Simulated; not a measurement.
## Finding the fault: random alloy of the zinc-blende GaP-InP line, x = 0.75 (64 atoms)

Program: an electronic-structure code. The cell: 8 Ga, 32 P and 24 In.

input.yaml

```yaml
crystal:
  lattice:
    - [11.695, 0.0, 0.0]
    - [0.0, 11.695, 0.0]
    - [0.0, 0.0, 11.695]
  atoms:
    - { symbol: Ga, position: [0.00278, 0.99895, 0.9991] }
    - { symbol: P, position: [0.12317, 0.12648, 0.12106] }
    - { symbol: In, position: [0.00298, 0.2487, 0.25055] }
    - { symbol: P, position: [0.12457, 0.3775, 0.37148] }
    - { symbol: In, position: [0.24945, 0.99934, 0.25194] }
    - { symbol: P, position: [0.37312, 0.12471, 0.3735] }
    - { symbol: Ga, position: [0.25007, 0.251, 0.99812] }
    - { symbol: P, position: [0.37696, 0.37654, 0.12586] }
    - { symbol: Ga, position: [0.00154, 0.99883, 0.49979] }
    - { symbol: P, position: [0.1234, 0.12454, 0.62591] }
    - { symbol: In, position: [0.99882, 0.24932, 0.74882] }
    - { symbol: P, position: [0.12355, 0.37385, 0.87498] }
    - { symbol: Ga, position: [0.24809, 0.0004, 0.75284] }
    - { symbol: P, position: [0.37627, 0.12467, 0.87348] }
    - { symbol: In, position: [0.24872, 0.25289, 0.50009] }
    - { symbol: P, position: [0.37391, 0.37533, 0.62859] }
    - { symbol: In, position: [0.00021, 0.50106, 0.00051] }
    - { symbol: P, position: [0.1244, 0.62305, 0.1244] }
    [... 40 atom lines left out ...]
    - { symbol: In, position: [0.50007, 0.74961, 0.75228] }
    - { symbol: P, position: [0.62451, 0.87616, 0.87445] }
    - { symbol: In, position: [0.74782, 0.50054, 0.75086] }
    - { symbol: P, position: [0.87721, 0.62481, 0.87394] }
    - { symbol: In, position: [0.75096, 0.75041, 0.50048] }
    - { symbol: P, position: [0.87487, 0.87698, 0.62563] }
kpoints:
  mp_grid: { grid: [1, 1, 1] }
hamiltonian:
  xc: pbe
scf:
  occupations: { method: fermi_dirac, width: 0.05 }
  max_iter: 5
output:
  forces: true
```

Started as:

```
> dft run input.yaml --threads 4 --pin off --max-ram 8192MiB --backend cpu --events-out ev --progress --plain --runs-dir out
```

Numbers of over 12 decimals in the logs are rounded to 6 here.

The program printed:

```text
Engine: dft, aarch64-unknown-linux-gnu
Pseudopotentials: kind: paw
Pseudopotential: Ga, paw, valence charge 13, recommended cutoff 420 eV (normal), Ga.paw
Pseudopotential: P, paw, valence charge 5, recommended cutoff 420 eV (normal), P.paw
Pseudopotential: In, paw, valence charge 13, recommended cutoff 420 eV (normal), In.paw
[... 5 lines on functional and potentials left out ...]
Crystal: 64 atoms, lattice volume = 1599.561 Å³
Basis set: ecut = 420 eV, 31343 PW (Γ), exchange–correlation on 160×160×160 points (8 copies of the dense FFT grid, shifted against one another)
Bands: 352, of which v1, the nominal top of the filled ones, is band 288 counted from 1 (287 counted from 0)
Symmetry: 1 space group operations
Space group: P1 (ITA 1), of the structure as read, at distance tolerance 1.2e-4 Å
k-points: 1
[... 7 lines on functional and potentials left out ...]
Initial density: superposition of atomic densities (neutral atoms: chi_scale 0, normalization atom), corrected by the library's trained network
Initial wavefunctions: pseudopotential atomic-orbital guess
Functional: x = pbe(κ = 0.804, μ = 0.219515), c = pbe(β = 0.066725)
SCF iter   1: F=—  HF=-188805.209866 eV  |F-HF|=—  |Δ(HF+E_count)|=         —  Δρ=9.97e-4  dr2=1.75e-2  ethr=1.77e-3  ⟨swp⟩=7.0  Hψ=1494  notcnv=0  defer=41
preconditioner: auto → Resta (q_TF=auto, 2.301 Å⁻¹)  ε∞=3.8  [insulator: Δε(μ)=0.573 eV  Ē_g=13.341 eV  σ=0.050 eV  W_gap=0.99  n_scr=340 (ndim 8)  ℏωp=22.3 eV  f_vac=0.025  D(μ)=0.38/eV (n_scr^D=0)  ε∞_Penn≈3.8]
SCF iter   2: F=—  HF=-188805.178284 eV  |F-HF|=—  |Δ(HF+E_count)|=   3.16e-2  Δρ=4.58e-4  dr2=3.58e-3  ethr=3.03e-6  ⟨swp⟩=3.0  Hψ=764  notcnv=0  defer=46
SCF iter   3: F=—  HF=-188805.179355 eV  |F-HF|=—  |Δ(HF+E_count)|=   1.07e-3  Δρ=2.13e-4  dr2=5.50e-4  ethr=6.22e-7  ⟨swp⟩=2.0  Hψ=925  notcnv=0
automatic band count: iteration 3 solves 333 bands in place of 352: the levels show a gap, and the empty bands left out lie too high to hold charge; the band table lists the bands solved (type scf.n_extra_bands for more)
SCF iter   4: F=—  HF=-188805.178921 eV  |F-HF|=—  |Δ(HF+E_count)|=   4.34e-4  Δρ=7.28e-5  dr2=1.10e-4  ethr=9.55e-8  ⟨swp⟩=1.0  Hψ=930  notcnv=0
SCF iter   5: F=—  HF=-188805.179029 eV  |F-HF|=—  |Δ(HF+E_count)|=   1.08e-4  Δρ=2.30e-5  dr2=1.44e-5  ethr=1.91e-8  ⟨swp⟩=1.0  Hψ=1057  notcnv=0
automatic band count: iteration 5 solves 352 bands in place of 333: the SCF can't look for a level among the bands left out, or has no iteration left to take one in, so it keeps every band
Error: did not converge after 5 iterations: dr2 = 1.44e-5 (threshold 1.00e-6), under the density mixer `msr1`, which `scf.mixing.algorithm: auto` chose by the deck's other keys (type `scf.mixing.algorithm: msr1` to keep it); raise `scf.max_iter`, [...]
```

Elapsed: 12 s, on 4 threads of Arm Neoverse V2, shared host; peak memory 1.8 GiB.

The column dr2 measures how far the density is from self-consistency, as an energy; F and HF (Harris–Foulkes) agree once it is small.

**Question.** What is wrong with this input, and how is it mended?

Too few SCF iterations: scf.max_iter = 5.

The fix is to allow more cycles.

The run ended unconverged.

[Logs are printed without paths, hosts, clocks, repeated set-up lines and the standing remarks that a program may print on its own settings, such as how far it seeks lower states.]

[Hosts, paths, dates, database ids (printed as entryN), source tags and the programs' standing remarks are cut or masked in the printed files.]
